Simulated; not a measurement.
# Simulated STM of 1 layer of NaI on W(100), part 2 of 2

What would an STM show on 1 layer of NaI on W(100) at several biases?

Plane-wave DFT, PBE-D3(BJ), built-in PAW (the session's first sound run).

So far, work function, upper face (eV): step 2 (relaxing the slab, PBE D3(BJ)) 2.53; step 3 (images and spectra, PBE D3(BJ)) 2.54; step 4 (another functional: hamiltonian.xc = "lda") 2.85.

## Step 5: Another functional: hamiltonian.xc = "r2scan"

This step: plane-wave DFT, r2SCAN, built-in PAW; Tersoff-Hamann images, but for the change named below.

The geometry is kept and the functional is r2SCAN; other changes against the main runs: but for the change named below files, cutoff 420 → 500 and no dispersion term, which doesn't act on the electrons.

File input.yaml:

```yaml
crystal:
  lattice:
    - [4.57498087, 0.0, 0.0]
    - [0.0, 4.57498087, 0.0]
    - [0.0, 0.0, 24.34]
  atoms:
    - { symbol: W, position: [0.0, 0.5, 0.3492193919] }
    - { symbol: W, position: [0.5, 0.0, 0.3492193919] }
    - { symbol: W, position: [0.0, 0.0, 0.4141331142] }
    - { symbol: W, position: [0.5, 0.5, 0.4141331142] }
    - { symbol: W, position: [0.0, 0.5, 0.4809437396] }
    - { symbol: W, position: [0.5, 0.0, 0.4809437396] }
    - { symbol: W, position: [0.0, 0.0, 0.5341145745] }
    - { symbol: W, position: [0.5, 0.5, 0.5388070956] }
    - { symbol: I, position: [0.5, 0.5, 0.6605095006] }
    - { symbol: Na, position: [0.0, 0.0, 0.6613081749] }
kpoints:
  mp_grid: { grid: [14, 14, 1] }
hamiltonian:
  xc: r2scan
scf:
  occupations: { method: fermi_dirac, width: 0.05 }
  convergence: { dr2_threshold: 1.0e-09 }
  n_extra_bands: 22
efield:
  axis: 3
  dipole_correction: true
  ramp_position: 0.97
  ramp_width: 0.06
output:
  band_densities: [{ e_range: [-0.4, 0] }, { e_range: [0, 0.4] }]
  write_potential: true
  write_density: true
  volumetric_format: npy
```

Launch:

```
$ dft run input.yaml --threads 4 --pin off --max-ram 6144MiB --backend cpu --events-out ev --progress --plain --runs-dir out
```

It took 2.3 min on 4 threads of Arm Neoverse V1, shared host; peak memory 3.5 GiB.

Numbers from this step:

| Quantity | Value |
| --- | --- |
| energy at zero smearing | -92185.9099 eV |
| work function, upper face | 2.327 eV |
| work function, lower face | 4.080 eV |
| dipole along the normal | 0.2027 e·Å |
| decay constant at -0.4 V | 0.8008 Å⁻¹ |
| decay constant at +0.4 V | 0.7739 Å⁻¹ |
| step between the vacuum levels | -1.753 eV |

Tip height over the top atom over a1 and a2. Constant current at the density 4.002e-05 e/Å^3, sample bias -0.4 V.

Values in Å, 12 rows by 16 columns, each cell a mean:
```
3.48 3.48 3.48 3.47 3.47 3.47 3.47 3.47 3.47 3.47 3.47 3.47 3.47 3.47 3.48 3.48
3.47 3.47 3.48 3.48 3.48 3.49 3.49 3.49 3.49 3.49 3.49 3.49 3.48 3.48 3.48 3.47
3.47 3.47 3.48 3.49 3.50 3.51 3.52 3.52 3.52 3.52 3.52 3.51 3.50 3.49 3.48 3.47
3.47 3.47 3.48 3.50 3.51 3.53 3.54 3.55 3.55 3.55 3.54 3.53 3.51 3.49 3.48 3.47
3.46 3.47 3.48 3.50 3.52 3.54 3.56 3.57 3.57 3.57 3.56 3.54 3.52 3.50 3.48 3.47
3.46 3.47 3.48 3.51 3.53 3.55 3.57 3.58 3.58 3.58 3.56 3.55 3.53 3.50 3.48 3.47
3.46 3.47 3.48 3.50 3.53 3.55 3.56 3.57 3.58 3.57 3.56 3.54 3.52 3.50 3.48 3.47
3.47 3.47 3.48 3.50 3.52 3.53 3.55 3.56 3.56 3.56 3.55 3.53 3.52 3.50 3.48 3.47
3.47 3.47 3.48 3.49 3.50 3.51 3.52 3.53 3.53 3.53 3.52 3.51 3.50 3.49 3.48 3.47
3.47 3.47 3.48 3.48 3.49 3.49 3.50 3.50 3.50 3.50 3.50 3.49 3.49 3.48 3.48 3.47
3.48 3.48 3.48 3.48 3.47 3.47 3.47 3.47 3.47 3.47 3.47 3.47 3.47 3.48 3.48 3.48
3.48 3.48 3.47 3.47 3.47 3.47 3.46 3.46 3.46 3.46 3.47 3.47 3.47 3.47 3.47 3.48
```
Columns: a1 from 0 to 0.944; rows upwards: a2 from 0 to 0.944.

Tip height over the top atom over a1 and a2. Constant current at the density 3.616e-05 e/Å^3, sample bias +0.4 V.

Ten even steps from '_' (3.33 Å) to '@' (3.60 Å):
```
@@@@@@@@%%####**********####%%@@@@@@
@@@@@@%%%%##****++++++****##%%%%@@@@
@@@@%%%%####**++++++++++**####%%%%@@
%%%%%%####**++++======++++**####%%%%
########**++====------====++**######
####****++====--::::::--====++****##
******++++==--::......::--==++++****
****++++==--::..______..::--==++++**
****++++==--::..______..::--==++++**
****++++==--::..______..::--==++++**
******++++==--::......::--==++++****
####****++====--::::::--====++****##
########**++====------====++**######
%%%%%%####**++++======++++**####%%%%
@@@@%%%%####**++++++++++**####%%%%@@
@@@@@@%%%%##****++++++****##%%%%@@@@
@@@@@@@@%%####**********####%%@@@@@@
@@@@@@@@%%####**********####%%@@@@@@
```
Columns: a1 from 0 to 0.944; rows upwards: a2 from 0 to 0.944.

The work function comes to 2.33 eV, -0.22 eV from the first level.

## Step 6: A changed input

This step: plane-wave DFT, PBE-D3(BJ), built-in PAW; Tersoff-Hamann images.

A run with a changed input: it repeats the earlier run that gave the images with kpoints.mp_grid.grid from [14, 14, 1] to [4, 4, 1]; its output block differs too.

input.yaml, as its differences from that of step 5:

```diff
@@ -17,5 +17,6 @@
 kpoints:
-  mp_grid: { grid: [14, 14, 1] }
+  mp_grid: { grid: [4, 4, 1] }
 hamiltonian:
-  xc: r2scan
+  xc: pbe
+  dispersion: d3bj
 scf:
```

Run time: 9.7 s. Hardware: 4 threads; peak memory 1.2 GiB.

```
                                      quantity  this run  earlier run  difference
                work function, upper face (eV)     2.591        2.544       0.047
                work function, lower face (eV)     4.240        4.131        0.11
                 dipole along the normal (e·Å)    0.1907       0.1836      0.0071
                decay constant at -0.4 V (Å⁻¹)    0.8045       0.7968      0.0077
corrugation at -0.4 V, setpoint from 3.5 Å (Å)    0.1344       0.1382     -0.0038
                decay constant at +0.4 V (Å⁻¹)    0.8228       0.7803       0.043
corrugation at +0.4 V, setpoint from 3.5 Å (Å)    0.1460       0.2005      -0.055
```

What moves beyond 0.01 in its unit (for the dipole 0.5 % and 5e-5 e·Å, for corrugations under 0.1 Å a tenth of their size): work function, lower face (+0.109 eV), dipole along the normal (+0.0071 e·Å), corrugation at +0.4 V, setpoint from 3.5 Å (-0.0545 Å), work function, upper face (+0.0473 eV) and decay constant at +0.4 V (+0.0425 Å⁻¹).

The change shows in the results, which are not taken further.

## Step 7: A changed input

Another changed input: it repeats the earlier run that gave the images with accuracy to low and scf.n_extra_bands from 22 to 4; its output block differs too.

input.yaml, as its differences from that of step 6:

```diff
@@ -17,3 +17,3 @@
 kpoints:
-  mp_grid: { grid: [4, 4, 1] }
+  mp_grid: { grid: [14, 14, 1] }
 hamiltonian:
@@ -24,3 +24,3 @@
   convergence: { dr2_threshold: 1.0e-09 }
-  n_extra_bands: 22
+  n_extra_bands: 4
 efield:
@@ -35 +35,2 @@
   volumetric_format: npy
+accuracy: low
```

It took 1.7 min on 4 threads; peak memory 2 GiB.

```
                                      quantity  this run  earlier run  difference
                work function, upper face (eV)     2.544        2.544      7.2e-6
                work function, lower face (eV)     4.131        4.131     -7.9e-6
                 dipole along the normal (e·Å)    0.1836       0.1836     -1.7e-6
                decay constant at -0.4 V (Å⁻¹)    0.7968       0.7968      7.0e-7
corrugation at -0.4 V, setpoint from 3.5 Å (Å)    0.1382       0.1382     -2.3e-8
                decay constant at +0.4 V (Å⁻¹)    0.7802       0.7803     -1.6e-6
corrugation at +0.4 V, setpoint from 3.5 Å (Å)    0.2005       0.2005      4.0e-6
```

Nothing in the table moves by 0.01 in its unit (for the dipole 0.5 % and 5e-5 e·Å).

The change did no harm here.

## Step 8: Results

```json
{
 "work function": "2.54 eV",
 "filled states, sample bias -0.05 V, setpoint the mean density at 3.5 Å": "corrugation 0.17 Å, highest over Na",
 "filled states, sample bias -0.4 V, setpoint the mean density at 3.5 Å": "corrugation 0.14 Å, highest over I",
 "filled states, sample bias -1.2 V, setpoint the mean density at 3.5 Å": "corrugation 0.16 Å, highest over I",
 "empty states, sample bias +0.05 V, setpoint the mean density at 3.5 Å": "corrugation 0.10 Å, highest over I",
 "empty states, sample bias +0.4 V, setpoint the mean density at 3.5 Å": "corrugation 0.20 Å, highest over Na",
 "empty states, sample bias +1.2 V, setpoint the mean density at 3.5 Å": "corrugation 0.45 Å, highest over Na"
}
```

The bright spots lie over Na or, by bias and height, over I in the filled states and over I or, by bias and height, over Na in the empty states, with corrugations from 0.10 to 0.45 Å. Between 3 and 5 Å the density falls as exp(−2κz) with κ from 0.73 to 0.83 Å⁻¹, so the current drops by a factor of 4.3 to 5.3 per ångström. Windows of 0.1 eV or less hold few states of the mesh, so their images are sensitive to sampling. The Tersoff-Hamann model takes an s-wave tip and leaves out forces between tip and sample. The metal is strained in the plane to fit the layer, and one registry was run. Spin-orbit coupling is left out, which matters for the bands of elements this heavy.

[Logs are printed without paths, hosts, clocks, repeated set-up lines and the standing remarks that a program may print on its own settings, such as how far it seeks lower states.]

[Hosts, paths, dates, database ids (printed as entryN), source tags and the programs' standing remarks are cut or masked in the printed files.]
